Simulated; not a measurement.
# Changing one interface of TaC/MoSe2/TaC, part 4 of 7

The clean TaC/MoSe2/TaC junction against two with a changed interface. Both electrodes are TaC rock salt(111); the barrier is MoSe2 3R layers (two layers in the relaxed core). In the first transport cell, after relaxation, the nearest pair of electrode and barrier is Ta–Se at 2.59 Å, along the normal, at the lower face and Ta–Se at 2.60 Å, along the normal, at the upper one. Added layers are forced onto the same net, whatever their own spacing. All share a net of side 3.3 Å, which strains the lower electrode by +4.2 % and the barrier by +0.0 %, against typed lattice constants near PBE's. The first steps treat the bulk electrodes alone.

PBE+D3(BJ) DFT, plane waves, PAW files (the session's first sound run).

So far, transmission at the Fermi level (a spin, zone mean): step 4 (T(E) of the junction, inserted clean, atomic planes in the barrier 6) 0.0661; step 5 (conductance on a fine mesh, inserted clean, atomic planes in the barrier 6) 0.0477.

## 6. Relaxing the interfaces, 15 atoms, inserted 1 monolayer of Zn at the left face

This step: PBE+D3(BJ) DFT, plane waves, PAW files.

System of this step: TaC/1 monolayer of Zn/MoSe2/TaC. The cell holds 15 atoms: 4 C, 4 Ta, 1 Zn, 4 Se and 2 Mo. Cell: a = 3.300 Å, b = 3.300 Å, c = 41.418 Å, α = 90.0°, β = 90.0°, γ = 120.0°. Vacuum lies along c.

The new interface needs a relaxation of its own, since bond lengths at the faces set the dipole and the overlap. A short slab in vacuum serves: only the barrier and the layers next to it are taken over, and later cells can add or drop layers in the barrier's middle. The dipole correction removes the field that unlike faces would set up across the vacuum. Dispersion is added because the sheets are held by van der Waals forces.

input.yaml

```yaml
crystal:
  lattice:
    - [3.3, 0.0, 0.0]
    - [-1.65, 2.8578838325, 0.0]
    - [0.0, 0.0, 41.4179989808]
  atoms:
    - { symbol: C, position: [0.0, 0.0, 0.1931527403] }
    - { symbol: Ta, position: [0.33333333, 0.66666667, 0.2234655585] }
    - { symbol: C, position: [0.66666667, 0.33333333, 0.2537783767] }
    - { symbol: Ta, position: [0.0, 0.0, 0.2840911949] }
    - { symbol: Zn, position: [0.33333333, 0.66666667, 0.3391000009] }
    - { symbol: Se, position: [0.33333333, 0.66666667, 0.4091178693] }
    - { symbol: Mo, position: [0.0, 0.0, 0.4494385038] }
    - { symbol: Se, position: [0.33333333, 0.66666667, 0.4897591383] }
    - { symbol: Se, position: [0.0, 0.0, 0.5652496676] }
    - { symbol: Mo, position: [0.66666667, 0.33333333, 0.6055703022] }
    - { symbol: Se, position: [0.0, 0.0, 0.6458909367] }
    - { symbol: Ta, position: [0.0, 0.0, 0.7159088051] }
    - { symbol: C, position: [0.33333333, 0.66666667, 0.7462216233] }
    - { symbol: Ta, position: [0.66666667, 0.33333333, 0.7765344415] }
    - { symbol: C, position: [0.0, 0.0, 0.8068472597] }
kpoints:
  mp_grid: { grid: [8, 8, 1] }
scf:
  occupations: { method: fermi_dirac, width: 0.1 }
  max_iter: 150
hamiltonian:
  xc: pbe
  dispersion: d3bj
efield:
  axis: 3
  dipole_correction: true
relax:
  f_tol: 0.04
  max_steps: 60
output:
  forces: true
```

Run with:

```
dft run input.yaml --threads 4 --pin off --max-ram 10240MiB --backend cpu --events-out ev --progress --plain --runs-dir out
```

Numbers of over 12 decimals in the logs are rounded to 6 here.

What it wrote:

```text
[...]
Crystal: 15 atoms, lattice volume = 390.614 Å³
Basis set: ecut = 420 eV, 7759 PW (Γ), exchange–correlation on 48×48×576 points (8 copies of the dense FFT grid, shifted against one another)
Bands: 104, of which v1, the nominal top of the filled ones, is band 86 counted from 1 (85 counted from 0)
Symmetry: 6 space group operations
[...]
k-points: 10 of 64 (time reversal used)
[...]
SCF iter   1: F=—  HF=-75845.259584 eV  |F-HF|=—  |Δ(HF+E_count)|=         —  Δρ=9.63e-3  dr2=6.79e0  ethr=1.77e-3  p=0.012 e·Å  D=5.36e-3 V/Å  ΔV_dip=-0.22 eV  dr2_dipole=2.34e-1  V_vac-E_F(+/−)=6.67/6.90 eV  ⟨swp⟩=7.7  Hψ=4675  notcnv=0
[...]
SCF iter   8: F=-75844.922039 eV  HF=-75844.922067 eV  |F-HF|=2.78e-5  |Δ(HF+E_count)|=   3.85e-6  Δρ=3.46e-5  dr2=3.18e-5  ethr=2.33e-8  p=0.004 e·Å  D=1.64e-3 V/Å  ΔV_dip=-0.07 eV  dr2_dipole=6.19e-8  V_vac-E_F(+/−)=6.62/6.69 eV  ⟨swp⟩=4.0  Hψ=4135  notcnv=0
SCF 1 converged in 8 iterations: F = -75844.922039 eV  dr2 = 3.18e-5
[...]
relax step   1: F+E_penalty+E_count = -75844.92203934 eV  Δ(F+E_penalty+E_count) = +0.000e0 eV  max|allowed force component| = 3.449e0 eV/Å  Δτ_max = 0.0000 Å  (8 SCF iters, dr2 threshold 4.00e-5 eV, accepted)
[...]
SCF iter   8: F=-75846.434494 eV  HF=-75846.434556 eV  |F-HF|=6.22e-5  |Δ(HF+E_count)|=   3.56e-6  Δρ=3.35e-5  dr2=3.06e-5  ethr=5.81e-8  p=0.008 e·Å  D=3.79e-3 V/Å  ΔV_dip=-0.16 eV  dr2_dipole=3.35e-5  V_vac-E_F(+/−)=6.61/6.77 eV  ⟨swp⟩=3.3  Hψ=3632  notcnv=0
SCF 2 converged in 8 iterations: F = -75846.434494 eV  dr2 = 3.06e-5
relax step   2: F+E_penalty+E_count = -75846.43449352 eV  Δ(F+E_penalty+E_count) = -1.512e0 eV  max|allowed force component| = 1.677e0 eV/Å  Δτ_max = 0.1945 Å  (8 SCF iters, dr2 threshold 1.00e-4 eV, accepted)
[...]
SCF iter   7: F=-75847.131733 eV  HF=-75847.131740 eV  |F-HF|=7.38e-6  |Δ(HF+E_count)|=   1.67e-5  Δρ=5.23e-5  dr2=1.43e-5  ethr=3.33e-8  p=0.009 e·Å  D=4.27e-3 V/Å  ΔV_dip=-0.18 eV  dr2_dipole=1.65e-8  V_vac-E_F(+/−)=6.48/6.65 eV  ⟨swp⟩=4.1  Hψ=3092  notcnv=0
SCF 3 converged in 7 iterations: F = -75847.131733 eV  dr2 = 1.43e-5
[...]
relax step   3: F+E_penalty+E_count = -75847.13173271 eV  Δ(F+E_penalty+E_count) = -6.972e-1 eV  max|allowed force component| = 4.771e-1 eV/Å  Δτ_max = 0.1943 Å  (7 SCF iters, dr2 threshold 1.00e-4 eV, accepted)
[...]
relax step   4: F+E_penalty+E_count = -75847.27147457 eV  Δ(F+E_penalty+E_count) = -1.397e-1 eV  max|allowed force component| = 4.878e-1 eV/Å  Δτ_max = 0.1929 Å  (7 SCF iters, dr2 threshold 1.84e-5 eV, accepted)
[...]
relax step   5: F+E_penalty+E_count = -75847.36252846 eV  Δ(F+E_penalty+E_count) = -9.105e-2 eV  max|allowed force component| = 2.044e-1 eV/Å  Δτ_max = 0.1928 Å  (7 SCF iters, dr2 threshold 1.93e-5 eV, accepted)
[...]
relax step   6: F+E_penalty+E_count = -75847.38778142 eV  Δ(F+E_penalty+E_count) = -2.525e-2 eV  max|allowed force component| = 2.709e-1 eV/Å  Δτ_max = 0.1002 Å  (8 SCF iters, dr2 threshold 7.33e-6 eV, accepted)
[...]
relax step   7: F+E_penalty+E_count = -75847.42738279 eV  Δ(F+E_penalty+E_count) = -3.960e-2 eV  max|allowed force component| = 2.004e-1 eV/Å  Δτ_max = 0.1957 Å  (8 SCF iters, dr2 threshold 1.29e-5 eV, accepted)
[...]
relax step   8: F+E_penalty+E_count = -75847.42575756 eV  Δ(F+E_penalty+E_count) = +1.625e-3 eV  max|allowed force component| = 1.582e-1 eV/Å  Δτ_max = 0.1918 Å  (8 SCF iters, dr2 threshold 2.20e-5 eV, rejected (line search))
[...]
relax step   9: F+E_penalty+E_count = -75847.43390972 eV  Δ(F+E_penalty+E_count) = -6.527e-3 eV  max|allowed force component| = 7.929e-2 eV/Å  Δτ_max = 0.0690 Å  (10 SCF iters, accepted)
SCF iter   1: F=—  HF=-75847.451914 eV  |F-HF|=—  |Δ(HF+E_count)|=         —  Δρ=4.54e-3  dr2=9.96e-2  ethr=6.00e-4  p=0.013 e·Å  D=6.03e-3 V/Å  ΔV_dip=-0.25 eV  dr2_dipole=1.99e-3  V_vac-E_F(+/−)=6.36/6.61 eV  ⟨swp⟩=4.3  Hψ=2133  notcnv=0  defer=7
[...]
SCF iter   9: F=-75847.435755 eV  HF=-75847.435754 eV  |F-HF|=2.76e-8  |Δ(HF+E_count)|=   1.43e-7  Δρ=1.85e-6  dr2=1.68e-8  ethr=5.81e-11  p=0.013 e·Å  D=5.99e-3 V/Å  ΔV_dip=-0.25 eV  dr2_dipole=3.73e-9  V_vac-E_F(+/−)=6.35/6.60 eV  ⟨swp⟩=5.2  Hψ=3602  notcnv=0
SCF 10 converged in 9 iterations: F = -75847.435755 eV  dr2 = 1.68e-8
relax step  10: F+E_penalty+E_count = -75847.43575450 eV  Δ(F+E_penalty+E_count) = -1.845e-3 eV  max|allowed force component| = 2.843e-2 eV/Å  Δτ_max = 0.0410 Å  (9 SCF iters, accepted)
SCF converged after 9 iterations
Free energy (F): -75847.435755 eV
[...]
Internal energy: -75847.257792 eV  (E = F + TS)
E sigma→0 (E₀):  -75847.346773 eV
Entropy (-TS):   -0.177962 eV (-11.864 meV/atom)
Fermi energy:    6.227342 eV
Dipole field:    D = 0.006046 V/Å  (p = 0.013051 e·Å, saw-weighted, corrected)
Work function:   Φ+ = 6.3504 eV   Φ− = 6.6008 eV
[...]
--- Forces (eV/Å), atoms counted from 1 ---
  atom   1  C      0.00000000     0.00000000    -0.00705927
  atom   2  Ta     0.00000000     0.00000000    -0.00851455
  atom   3  C     -0.00000000    -0.00000000     0.00689150
  atom   4  Ta     0.00000000     0.00000000     0.01853401
  atom   5  Zn     0.00000000    -0.00000000     0.00341541
  atom   6  Se     0.00000000    -0.00000000    -0.02842505
  atom   7  Mo     0.00000000     0.00000000     0.01900677
  atom   8  Se     0.00000000    -0.00000000    -0.00174865
  atom   9  Se    -0.00000000    -0.00000000    -0.00750280
  atom  10  Mo    -0.00000000    -0.00000000     0.00416379
  atom  11  Se     0.00000000    -0.00000000    -0.00812964
  atom  12  Ta    -0.00000000    -0.00000000     0.02234666
  atom  13  C      0.00000000     0.00000000    -0.02304609
  atom  14  Ta    -0.00000000    -0.00000000    -0.00356102
  atom  15  C     -0.00000000    -0.00000000     0.01364710
  max |Σ_I F_I| component: 1.82e-5 eV/Å
--- Relaxed structure (10 steps of the walk, 9 accepted, 0 SCFs on fresh bases) ---
  F+E_penalty+E_count = -75847.43575450 eV   max|allowed force component| = 2.843e-2 eV/Å
  atoms:
    - { symbol: C, position: [-1.4802973658222168e-17, -3.454027188641798e-17, 0.217307] }
    - { symbol: Ta, position: [0.333333, 0.666667, 0.237422] }
    - { symbol: C, position: [0.666667, 0.333333, 0.274801] }
    - { symbol: Ta, position: [-1.480297365822217e-17, -3.454027188641799e-17, 0.298409] }
    - { symbol: Zn, position: [0.333333, 0.666667, 0.347558] }
    - { symbol: Se, position: [0.333333, 0.666667, 0.408229] }
    - { symbol: Mo, position: [-1.480297365822217e-17, -3.454027188641799e-17, 0.448445] }
    - { symbol: Se, position: [0.333333, 0.666667, 0.488788] }
    - { symbol: Se, position: [-1.480297365822217e-17, -3.4540271886417994e-17, 0.560380] }
    - { symbol: Mo, position: [0.666667, 0.333333, 0.600451] }
[...]
- { symbol: Ta, position: [-1.4802973658222174e-17, -3.4540271886418e-17, 0.704273] }
    - { symbol: C, position: [0.333333, 0.666667, 0.727359] }
    - { symbol: Ta, position: [0.666667, 0.333333, 0.764637] }
    - { symbol: C, position: [-1.4802973658222174e-17, -3.4540271886418e-17, 0.784569] }
```

Elapsed: 1.9 min, on 4 threads of Arm Neoverse V1, shared host; peak memory 1.3 GiB.

Relaxation path:

| step | energy less that of the first step (eV) | largest force component (eV/Å) |
| --- | --- | --- |
| 1 | 0.0000 | 3.4492 |
| 2 | -1.5125 | 1.6766 |
| 3 | -2.2097 | 0.4771 |
| 4 | -2.3494 | 0.4878 |
| 5 | -2.4405 | 0.2044 |
| 6 | -2.4657 | 0.2709 |
| 7 | -2.5053 | 0.2004 |
| 8 | -2.5037 | 0.1582 |
| 9 | -2.5119 | 0.0793 |
| 10 | -2.5137 | 0.0284 |

Relaxation step 8 was tried and not accepted.

Forces are held to the 6 operations that the run works with; a distortion that breaks them can't arise in this run.

The atoms that moved most (Å):

| atom | dx | dy | dz | length |
| --- | --- | --- | --- | --- |
| C1 | 0.000 | 0.000 | 1.000 | 1.000 |
| C15 | 0.000 | 0.000 | -0.923 | 0.923 |
| C3 | 0.000 | 0.000 | 0.871 | 0.871 |
| C13 | 0.000 | 0.000 | -0.781 | 0.781 |
| Ta4 | 0.000 | 0.000 | 0.593 | 0.593 |
| Ta2 | 0.000 | 0.000 | 0.578 | 0.578 |
| Ta14 | 0.000 | 0.000 | -0.493 | 0.493 |
| Ta12 | 0.000 | 0.000 | -0.482 | 0.482 |

This step gave:

```yaml
free_energy: -75847.4358 eV
fermi_energy: 6.227 eV
work_function_upper_face: 6.350 eV
work_function_lower_face: 6.601 eV
dipole_moment: 0.01305 e·Å
dipole_field: 0.006046 V/Å
```

The largest force component on a free atom ends at 0.028 eV/Å. The work functions of the outer faces are 6.60 and 6.35 eV.

(Part 4 of 7 ends here.)

[Logs are printed without paths, hosts, clocks, repeated set-up lines and the standing remarks that a program may print on its own settings, such as how far it seeks lower states.]

[Hosts, paths, dates, database ids (printed as entryN), source tags and the programs' standing remarks are cut or masked in the printed files.]
